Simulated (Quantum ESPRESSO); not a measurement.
# YBRh3 (Pm-3m): the B K absorption edge

What does one-electron theory with a core hole give for the B K edge of YBRh3 (Pm-3m)?

Calculated with Quantum ESPRESSO 7.5; X-ray absorption near-edge structure, plane-wave PAW LDA, one-electron final states by a Lanczos continued fraction.

## (1) Set-up

Symmetry: Pm-3m, No. 221, cubic system. The conventional cell has a = 4.164 Å, b = 4.164 Å, c = 4.164 Å, α = 90.00°, β = 90.00°, γ = 90.00°. Rh has 2 B at 2.08 Å and 4 Y at 2.94 Å and 8 Rh at 2.94 Å nearest. Nearest to Y lie 12 Rh at 2.94 Å and 8 B at 3.61 Å. Nearest to B lie 6 Rh at 2.08 Å and 8 Y at 3.61 Å. Farther neighbours are not listed.

Structure file:

```cif
data_structure
_symmetry_space_group_name_H-M 'Pm-3m'
_symmetry_Int_Tables_number 221
_cell_length_a 4.1641
_cell_length_b 4.1641
_cell_length_c 4.1641
_cell_angle_alpha 90.000
_cell_angle_beta 90.000
_cell_angle_gamma 90.000
_cell_volume 72.20
loop_
_atom_site_label
_atom_site_type_symbol
_atom_site_symmetry_multiplicity
_atom_site_Wyckoff_symbol
_atom_site_fract_x
_atom_site_fract_y
_atom_site_fract_z
_atom_site_occupancy
Rh1 Rh 3 c 0.50000 0.50000 0.00000 1
Y1 Y 1 a 0.00000 0.00000 0.00000 1
B1 B 1 b 0.50000 0.50000 0.50000 1
```

## (2) Ground state of the crystal

The ground state comes first: it tells whether the system has a gap, which decides how the excited electron is treated.

scf.in reads:

```
&control
   calculation='scf', prefix='x', pseudo_dir='../pp', outdir='tmp', tprnfor=.true.
/
&system
   ibrav=0, nat=5, ntyp=3, nbnd=40
   ecutwfc=57, ecutrho=400
   occupations='smearing', smearing='mv', degauss=0.015
/
&electrons
   conv_thr=5.0e-08, electron_maxstep=120
   mixing_beta=0.5
/
ATOMIC_SPECIES
Rh 1.0 Rh.lda-spn-kjpaw.UPF
Y 1.0 Y.lda-spn-kjpaw.UPF
B3 1.0 B.lda-n-kjpaw.UPF
CELL_PARAMETERS angstrom
  4.16410000 0.00000000 0.00000000
  0.00000000 4.16410000 0.00000000
  0.00000000 0.00000000 4.16410000
ATOMIC_POSITIONS crystal
Rh   0.50000000 0.50000000 0.00000000
Rh   0.50000000 0.00000000 0.50000000
Rh   0.00000000 0.50000000 0.50000000
Y    0.00000000 0.00000000 0.00000000
B3   0.50000000 0.50000000 0.50000000
K_POINTS automatic
7 7 7 0 0 0
```

Rh.lda-spn-kjpaw.ld1.in reads:

```
&input
   title='Rh', zed=45., rel=1, iswitch=3, dft='PZ',
   config='[Kr] 5s2 5p0 4d7'
/
&inputp
   file_pseudopw='Rh.lda-spn-kjpaw.UPF', author='',
   lpaw=.true.,
   pseudotype=3,
   lloc=-1,
   rcloc=1.2,
   which_augfun='PSQ',
   rmatch_augfun_nc=.true.,
   nlcc=.true.,
   new_core_ps=.true.,
   rcore=1.0,
   tm=.true.,
   lgipaw_reconstruction=.true., use_paw_as_gipaw=.true.
/
6
4S  1  0  2.00  0.00  0.90  1.40  0.0
5S  2  0  2.00  0.00  0.90  1.40  0.0
4P  2  1  6.00  0.00  0.90  1.30  0.0
5P  2  1  0.00 -2.50  0.90  1.30  0.0
4D  3  2  7.00  0.00  1.10  1.70  0.0
4D  3  2  0.00  0.50  1.10  1.70  0.0
```

Y.lda-spn-kjpaw.ld1.in reads:

```
&input
   title='Y', zed=39., rel=1, iswitch=3, dft='PZ',
   config='[Kr] 5s2 5p0 4d1'
/
&inputp
   file_pseudopw='Y.lda-spn-kjpaw.UPF', author='',
   lpaw=.true.,
   pseudotype=3,
   lloc=-1,
   rcloc=1.6,
   which_augfun='PSQ',
   rmatch_augfun_nc=.true.,
   nlcc=.true.,
   new_core_ps=.true.,
   rcore=1.2,
   tm=.true.,
   lgipaw_reconstruction=.true., use_paw_as_gipaw=.true.
/
6
4S  1  0  2.00  0.00  1.20  1.40  0.0
5S  2  0  2.00  0.00  1.20  1.40  0.0
4P  2  1  6.00  0.00  1.30  1.60  0.0
5P  3  1  0.00  0.00  1.30  1.60  0.0
4D  3  2  1.00  0.00  1.20  1.80  0.0
4D  3  2  0.00  0.50  1.20  1.80  0.0
```

B.lda-n-kjpaw.ld1.in reads:

```
&input
   title='B', zed=5., rel=1, iswitch=3, dft='PZ',
   config='[He] 2s2 2p1'
/
&inputp
   file_pseudopw='B.lda-n-kjpaw.UPF', author='',
   lpaw=.true.,
   pseudotype=3,
   lloc=-1,
   rcloc=1.2,
   which_augfun='PSQ',
   rmatch_augfun_nc=.true.,
   nlcc=.true.,
   new_core_ps=.true.,
   rcore=0.9,
   tm=.true.,
   lgipaw_reconstruction=.true., use_paw_as_gipaw=.true.
/
4
2S  1  0  2.00  0.00  1.00  1.20  0.0
2S  1  0  0.00  3.00  1.00  1.20  0.0
2P  2  1  1.00  0.00  1.00  1.40  0.0
2P  2  1  0.00  1.50  1.00  1.40  0.0
```

Command:

```bash
$ OMP_NUM_THREADS=1 mpirun --oversubscribe --bind-to none -np 4 pw.x -nk 4 -in scf.in > scf.out
```

The program printed:

```text
     [... banner and references ...]
using ibrav=0 with symmetry is DISCOURAGED, use correct ibrav instead

     G-vector sticks info
     --------------------

     Using Slab Decomposition

     bravais-lattice index     =            0
     lattice parameter (alat)  =       7.8690  a.u.
     unit-cell volume          =     487.2592 (a.u.)^3
     number of atoms/cell      =            5
     number of atomic types    =            3
     number of electrons       =        65.00
     number of Kohn-Sham states=           40
     kinetic-energy cutoff     =      57.0000  Ry
     charge density cutoff     =     400.0000  Ry
     scf convergence threshold =      5.0E-08
     mixing beta               =       0.5000
     number of iterations used =            8  plain     mixing
     Exchange-correlation= SLA  PZ   NOGX NOGC
                           (   1   1   0   0   0   0   0)

     celldm(1)=   7.869009  celldm(2)=   0.000000  celldm(3)=   0.000000
     celldm(4)=   0.000000  celldm(5)=   0.000000  celldm(6)=   0.000000

     crystal axes: (cart. coord. in units of alat)
               a(1) = (   1.000000   0.000000   0.000000 )
               a(2) = (   0.000000   1.000000   0.000000 )
               a(3) = (   0.000000   0.000000   1.000000 )

     reciprocal axes: (cart. coord. in units 2 pi/alat)
               b(1) = (  1.000000  0.000000  0.000000 )
               b(2) = (  0.000000  1.000000  0.000000 )
               b(3) = (  0.000000  0.000000  1.000000 )

     PseudoPot. #1 for Rh:     Pseudo is Projector augmented-wave + core cor, Zval = 17.0

     ../pp/Y.lda-spn-kjpaw.UPF
     Pseudo is Projector augmented-wave + core cor, Zval = 11.0
     Shape of augmentation charge: PSQ
     Using radial grid of 1223 points,  6 beta functions with:
                l(1) =   0
                l(2) =   0
                l(3) =   1
                l(4) =   1
                l(5) =   2
                l(6) =   2
     Q(r) pseudized with 0 coefficients

     ../pp/B.lda-n-kjpaw.UPF
     Pseudo is Projector augmented-wave + core cor, Zval =  3.0
     Shape of augmentation charge: PSQ
     Using radial grid of 1059 points,  4 beta functions with:
                l(1) =   0
                l(2) =   0
                l(3) =   1
                l(4) =   1
     Q(r) pseudized with 0 coefficients

     atomic species   valence    mass     pseudopotential
     Rh               17.00     1.00000     Rh( 1.00)
     Y                11.00     1.00000     Y ( 1.00)
     B3                3.00     1.00000     B ( 1.00)

     48 Sym. Ops., with inversion, found

   Cartesian axes

     site n.     atom                  positions (alat units)
         1        Rh     tau(   1) = (   0.5000000   0.5000000   0.0000000  )
         2        Rh     tau(   2) = (   0.5000000   0.0000000   0.5000000  )
         3        Rh     tau(   3) = (   0.0000000   0.5000000   0.5000000  )
         4        Y      tau(   4) = (   0.0000000   0.0000000   0.0000000  )
         5        B3     tau(   5) = (   0.5000000   0.5000000   0.5000000  )

     number of k points=    20  Marzari-Vanderbilt smearing, width (Ry)=  0.0150
                       cart. coord. in units 2pi/alat
        k(    1) = (   0.0000000   0.0000000   0.0000000), wk =   0.0058309
        k(    2) = (   0.0000000   0.0000000   0.1428571), wk =   0.0349854
        k(    3) = (   0.0000000   0.0000000   0.2857143), wk =   0.0349854
        k(    4) = (   0.0000000   0.0000000   0.4285714), wk =   0.0349854
        k(    5) = (   0.0000000   0.1428571   0.1428571), wk =   0.0699708
[...]
k(   18) = (   0.2857143   0.2857143   0.4285714), wk =   0.1399417
        k(   19) = (   0.2857143   0.4285714   0.4285714), wk =   0.1399417
        k(   20) = (   0.4285714   0.4285714   0.4285714), wk =   0.0466472

     Dense  grid:    65795 G-vectors     FFT dimensions: (  54,  54,  54)

[...]
Threshold (ethr) on eigenvalues was too large:
     Diagonalizing with lowered threshold

     Davidson diagonalization with overlap
     ethr =  5.38E-04,  avg # of iterations =  1.6

     total energy              =   -1668.84335371 Ry
     estimated scf accuracy    <       0.33737854 Ry

     iteration #  2     ecut=    57.00 Ry     beta= 0.50
     Davidson diagonalization with overlap
     ethr =  5.19E-04,  avg # of iterations =  3.2

     total energy              =   -1668.90656555 Ry
     estimated scf accuracy    <       0.33593677 Ry

     iteration #  3     ecut=    57.00 Ry     beta= 0.50
     Davidson diagonalization with overlap
     ethr =  5.17E-04,  avg # of iterations =  2.0

     total energy              =   -1668.97148474 Ry
     estimated scf accuracy    <       0.01844535 Ry

     iteration #  4     ecut=    57.00 Ry     beta= 0.50
     Davidson diagonalization with overlap
     ethr =  2.84E-05,  avg # of iterations =  2.2

     total energy              =   -1668.97418136 Ry
     estimated scf accuracy    <       0.00129655 Ry

     iteration #  5     ecut=    57.00 Ry     beta= 0.50
     Davidson diagonalization with overlap
     ethr =  1.99E-06,  avg # of iterations =  2.6

     total energy              =   -1668.97435511 Ry
     estimated scf accuracy    <       0.00016746 Ry

     iteration #  6     ecut=    57.00 Ry     beta= 0.50
     Davidson diagonalization with overlap
     ethr =  2.58E-07,  avg # of iterations =  2.0

     total energy              =   -1668.97439266 Ry
     estimated scf accuracy    <       0.00001341 Ry

     iteration #  7     ecut=    57.00 Ry     beta= 0.50
     Davidson diagonalization with overlap
     ethr =  2.06E-08,  avg # of iterations =  2.0

     total energy              =   -1668.97439549 Ry
     estimated scf accuracy    <       0.00000040 Ry

     iteration #  8     ecut=    57.00 Ry     beta= 0.50
     Davidson diagonalization with overlap
     ethr =  6.08E-10,  avg # of iterations =  4.0

     End of self-consistent calculation

          k = 0.0000 0.0000 0.0000 (  3575 PWs)   bands (ev):

   -60.3551 -60.3185 -60.3185 -28.6368 -28.6368 -28.6368 -28.1495 -28.1495
   -28.1495 -28.1417 -28.1417 -28.1417 -23.7257  -3.8202  -3.8202  -3.8202
     7.5972  12.4111  13.2721  13.2721  13.2721  13.3583  13.3583  15.8576
    15.8576  15.8576  16.4106  16.4106  16.9680  16.9680  16.9680  17.9487
    17.9545  17.9545  17.9545  21.4458  21.4458  23.7460  23.7460  23.7460

          k = 0.0000 0.0000 0.1429 (  3555 PWs)   bands (ev):

[...]
k = 0.0000 0.0000 0.2857 (  3543 PWs)   bands (ev):

[...]
k = 0.0000 0.0000 0.4286 (  3547 PWs)   bands (ev):

[...]
k = 0.0000 0.1429 0.1429 (  3575 PWs)   bands (ev):

[...]
k = 0.2857 0.2857 0.4286 (  3531 PWs)   bands (ev):

[...]
k = 0.2857 0.4286 0.4286 (  3540 PWs)   bands (ev):

[...]
k = 0.4286 0.4286 0.4286 (  3530 PWs)   bands (ev):

[...]
10.7281  11.2924  11.2924  12.2043  13.8631  14.7729  14.7781  14.7781
    15.1873  15.1873  15.3198  16.3925  16.3925  17.3101  17.3101  17.7954
    18.5376  19.3597  19.3597  20.0268  20.0268  20.1397  23.4214  23.4214

     the Fermi energy is    17.6735 ev

!    total energy              =   -1668.97439562 Ry
     total all-electron energy =    -35491.587467 Ry
     estimated scf accuracy    <       0.00000003 Ry
     smearing contrib. (-TS)   =      -0.00108037 Ry
     internal energy E=F+TS    =   -1668.97331526 Ry

     The total energy is F=E-TS. E is the sum of the following terms:
     one-electron contribution =    -223.37482147 Ry
     hartree contribution      =     155.21453314 Ry
     xc contribution           =    -109.39331229 Ry
     ewald contribution        =    -581.36296436 Ry
     one-center paw contrib.   =    -910.05675027 Ry

     convergence has been achieved in   8 iterations

     Forces acting on atoms (cartesian axes, Ry/au):

     atom    1 type  1   force =     0.00000000    0.00000000    0.00000000
     atom    2 type  1   force =     0.00000000    0.00000000    0.00000000
     atom    3 type  1   force =     0.00000000    0.00000000    0.00000000
     atom    4 type  2   force =     0.00000000    0.00000000    0.00000000
     atom    5 type  3   force =     0.00000000    0.00000000    0.00000000

     Total force =     0.000000     Total SCF correction =     0.000000

     XML data file, charge density, pseudopotentials, collected wavefunctions

=------------------------------------------------------------------------------=
   JOB DONE.
=------------------------------------------------------------------------------=
```

Elapsed: 13 s, on 4 MPI ranks of Intel Xeon Platinum 8375C at 2.90GHz (Ice Lake), shared host; peak memory 0.16 GiB; 51 s of CPU time.

Absorbing atoms carry a label of their own (element plus a letter or digit), as the spectrum program needs them as separate species.

The mesh shows no gap, so the system is treated as a metal and the core electron is put at the Fermi level (neutral cell).

## (3) Spectrum without a core hole, B atom 5

Without a hole the spectrum is the empty density of states of the right symmetry on the absorber, weighted by matrix elements. It needs only the small cell and serves as the baseline.

The absorber has 6 Rh at 2.08 Å (octahedral, site symmetry m-3m).

xspectra.in reads:

```
&input_xspectra
   calculation='xanes_dipole', edge='K'
   prefix='x', outdir='tmp', xiabs=3, xe0=17.6735
   xonly_plot=.false., x_save_file='xanes.sav'
   xniter=3000, xcheck_conv=20, xerror=0.005
   xcoordcrys=.false., xepsilon(1)=1, xepsilon(2)=0, xepsilon(3)=0
/
&plot
   xnepoint=413, xemin=-10, xemax=45, terminator=.true., cut_occ_states=.true.
   xgamma=0.4
/
&pseudos
   filecore='../B.wfc'
/
&cut_occ
   cut_desmooth=0.1, cut_stepl=0.05, cut_stepu=0.05, cut_ierror=1e-5
/
7 7 7 0 0 0
```

Command:

```bash
$ OMP_NUM_THREADS=1 mpirun --oversubscribe --bind-to none -np 4 xspectra.x -nk 4 -in xspectra.in > xspectra.out
```

The program printed:

```text
     [... banner and references ...]
Reading input_file

     calculation: xanes_dipole

     xepsilon  [cartesian coordinates]:   1.000000   0.000000   0.000000

     xonly_plot: FALSE
        => complete calculation: Lanczos + spectrum plot

     filecore (core-wavefunction file): ../B.wfc

     main plot parameters:
        cut_occ_states: TRUE
        gamma_mode:  constant
        -> using xgamma [eV]:  0.40
        xemin [eV]: -10.00
        xemax [eV]:  45.00
        xnepoint:  413
        xe0 [eV]:  17.673500 (energy zero read in input file)

[...]
Results of STEP 1 successfully written in x_save_file
     x_save_file name:
     ->  xanes.sav
     x_save_file version:  2

     ... End STEP 1 ...

     ... Begin STEP 2 ...

     The spectrum is calculated using the following parameters:
        xe0 [eV]:   17.6735
        the occupied states are elimintate from the spectrum
        xemin [eV]: -10.00
        xemax [eV]:  45.00
        xnepoint:  413
        constant broadening parameter [eV]:    0.400
        Core level energy [eV]:  -188.0
         (from electron binding energy of neutral atoms in X-ray data booklet)

     Cross-section successfully written in xanes.dat

     ... End STEP 2 ...

                                END JOB XSpectra
```

It took 75 s on 4 MPI ranks; peak memory 0.12 GiB; 5 min of CPU time.

The B K spectrum, B atom 5, no core hole (energy from the energy zero of the input (xe0, at the border of filled and empty states); intensity scaled to a mean of 1 over the first 20 eV; the points at xe0, where the cut of filled states can leave a spike, are interpolated):

```tsv
E (eV)	intensity
-2.0	0.04
-1.4	0.05
-0.8	0.07
-0.2	0.11
0.4	0.19
1.0	0.45
1.6	0.99
2.2	0.96
2.8	0.87
3.4	1.04
4.0	1.47
4.6	1.10
5.2	1.11
5.8	0.85
6.4	0.85
7.0	1.16
7.6	1.54
8.2	2.12
8.8	1.45
9.4	0.98
10.0	0.76
10.6	0.62
11.2	0.69
11.8	0.56
12.4	0.64
13.0	0.81
13.6	1.02
14.2	1.11
14.8	1.29
15.4	1.17
16.0	0.88
16.6	1.05
17.2	1.15
17.8	1.06
18.4	1.01
19.0	1.00
19.6	1.29
20.2	1.20
20.8	0.75
21.4	0.58
22.0	0.43
22.6	0.45
23.2	0.54
23.8	0.53
24.4	0.66
25.0	0.69
25.6	0.56
26.2	0.72
26.8	0.76
27.4	0.90
28.0	0.60
28.6	0.58
29.2	0.77
29.8	0.69
30.4	0.56
31.0	0.51
31.6	0.59
```

Main maxima below 24 eV (height): 1.7 eV (1.03), 4.0 eV (1.47), 5.2 eV (1.12), 8.3 eV (2.13), 14.7 eV (1.30), 17.0 eV (1.25) and 19.8 eV (1.32). A K edge sees empty p states on the absorber.

## (4) Another broadening

The final state's lifetime shortens with energy, so measured features broaden above the edge; the saved Lanczos coefficients are redrawn with a width that grows.

xspectra_plot.in reads:

```
&input_xspectra
   calculation='xanes_dipole', edge='K'
   prefix='x', outdir='tmp', xiabs=3, xe0=17.6735
   xonly_plot=.true., x_save_file='xanes.sav'
   xniter=3000, xcheck_conv=20, xerror=0.005
   xcoordcrys=.false., xepsilon(1)=1, xepsilon(2)=0, xepsilon(3)=0
/
&plot
   xnepoint=413, xemin=-10, xemax=45, terminator=.true., cut_occ_states=.true.
   gamma_mode='variable', gamma_energy(1)=4, gamma_energy(2)=25, gamma_value(1)=0.3, gamma_value(2)=2.5
/
&pseudos
   filecore='../B.wfc'
/
&cut_occ
   cut_desmooth=0.1, cut_stepl=0.05, cut_stepu=0.05, cut_ierror=1e-5
/
7 7 7 0 0 0
```

Command:

```bash
$ OMP_NUM_THREADS=1 xspectra.x -in xspectra_plot.in > xspectra_plot.out
```

The program printed:

```text
     [... banner and references ...]
Reading input_file
     -------------------------------------------------------------------------

     calculation: xanes_dipole

     xonly_plot: TRUE
        => only the spectrum plot

     main plot parameters:
        cut_occ_states: TRUE
        gamma_mode:  variable
        -> first, constant up to point ( 4.00, 0.30) [eV]
        -> then, linear up to point (25.00, 2.50) [eV]
        -> finally, constant up to xemax
        xemin [eV]: -10.00
        xemax [eV]:  45.00
        xnepoint:  413
[...]
xemin [eV]: -10.00
        xemax [eV]:  45.00
        xnepoint:  413
        energy-dependent broadening parameter:
         -> first, constant up to point ( 4.00, 0.30) [eV]
         -> then, linear up to point (25.00, 2.50) [eV]
         -> finally, constant up to xemax
        Core level energy [eV]:  -188.0
         (from electron binding energy of neutral atoms in X-ray data booklet)

     Cross-section successfully written in xanes.dat

     -------------------------------------------------------------------------
                                END JOB XSpectra
     -------------------------------------------------------------------------
[key lines of the parts left out:]
Fermi level [eV]:  17.9565
```

Wall time 4.3 s (1 MPI rank); peak memory 0.06 GiB.

With a Lorentzian half width 0.3 eV up to 4 eV, rising linearly to 2.5 eV at 25 eV, the maxima are 1.7 eV (1.17), 4.0 eV (1.68), 5.2 eV (1.15), 8.2 eV (1.72) and 14.8 eV (1.05).

## (5) Supercell without a hole, the energy reference

The photon energy needs a difference of total energies, so the cell and mesh of the coming hole run are first run without a hole.

scf.in reads:

```
&control
   calculation='scf', prefix='x', pseudo_dir='../pp', outdir='tmp', tprnfor=.true.
/
&system
   ibrav=0, nat=10, ntyp=3, nbnd=80
   ecutwfc=57, ecutrho=400
   occupations='smearing', smearing='mv', degauss=0.015
/
&electrons
   conv_thr=1.0e-07, electron_maxstep=120
   mixing_beta=0.5
/
ATOMIC_SPECIES
Rh 1.0 Rh.lda-spn-kjpaw.UPF
Y 1.0 Y.lda-spn-kjpaw.UPF
B 1.0 B.lda-n-kjpaw.UPF
CELL_PARAMETERS angstrom
  4.16410000 0.00000000 4.16410000
  0.00000000 4.16410000 4.16410000
  -4.16410000 0.00000000 4.16410000
ATOMIC_POSITIONS crystal
Rh   0.00000000 0.50000000 0.50000000
Rh   0.50000000 0.50000000 0.00000000
Rh   0.50000000 0.00000000 0.00000000
Rh   0.00000000 0.00000000 0.50000000
Rh   0.00000000 0.50000000 0.00000000
Rh   0.50000000 0.50000000 0.50000000
Y    0.00000000 0.00000000 0.00000000
Y    0.50000000 0.00000000 0.50000000
B    0.25000000 0.50000000 0.75000000
B    0.75000000 0.50000000 0.25000000
K_POINTS automatic
6 6 6 0 0 0
```

Command:

```bash
$ OMP_NUM_THREADS=1 mpirun --oversubscribe --bind-to none -np 4 pw.x -nk 4 -in scf.in > scf.out
```

The program printed:

```text
     [... banner and references ...]
[banner, memory and clock lines left out]
Found identity + ( -0.5000  0.0000  0.5000) symmetry
     This is a supercell, fractional translations are disabled
     using ibrav=0 with symmetry is DISCOURAGED, use correct ibrav instead

     G-vector sticks info

     bravais-lattice index     =            0
     lattice parameter (alat)  =      11.1285  a.u.
     unit-cell volume          =     974.5184 (a.u.)^3
[...]
atom    1 type  1   force =     0.00000000    0.00000000    0.00000000
     atom    2 type  1   force =     0.00000000    0.00000000   -0.00000000
     atom    3 type  1   force =     0.00000000    0.00000000    0.00000000
[...]
atom    9 type  3   force =    -0.00000000   -0.00000000    0.00000000
     atom   10 type  3   force =    -0.00000000    0.00000000    0.00000000

     Total force =     0.000000     Total SCF correction =     0.000000

     XML data file, charge density, pseudopotentials, collected wavefunctions
[key lines of the parts left out:]
!    total energy              =   -3337.94803223 Ry
the Fermi energy is    17.6335 ev
convergence has been achieved in   9 iterations
```

Wall time 41 s (4 MPI ranks); peak memory 0.29 GiB; 2.7 min of CPU time.

Reference energy: -965775.285 eV with the cores included.

[end of part 1 of 3]

[Banner, clock and machine lines of the logs are left out without a mark of their own.]

[Logs are printed without paths, hosts, clocks, repeated set-up lines and the standing remarks that a program may print on its own settings, such as how far it seeks lower states.]

[Hosts, paths, dates, database ids (printed as entryN), source tags and the programs' standing remarks are cut or masked in the printed files.]

[Lists of maxima count a maximum above −3 eV only where it reaches 4 % of the highest in the window and stands out from its surroundings by 2 % of it (1.5 % where it reaches 55 %); shoulders and weaker maxima are passed over, and of the rest the first, up to two pre-edge ones and the few strongest are named.]
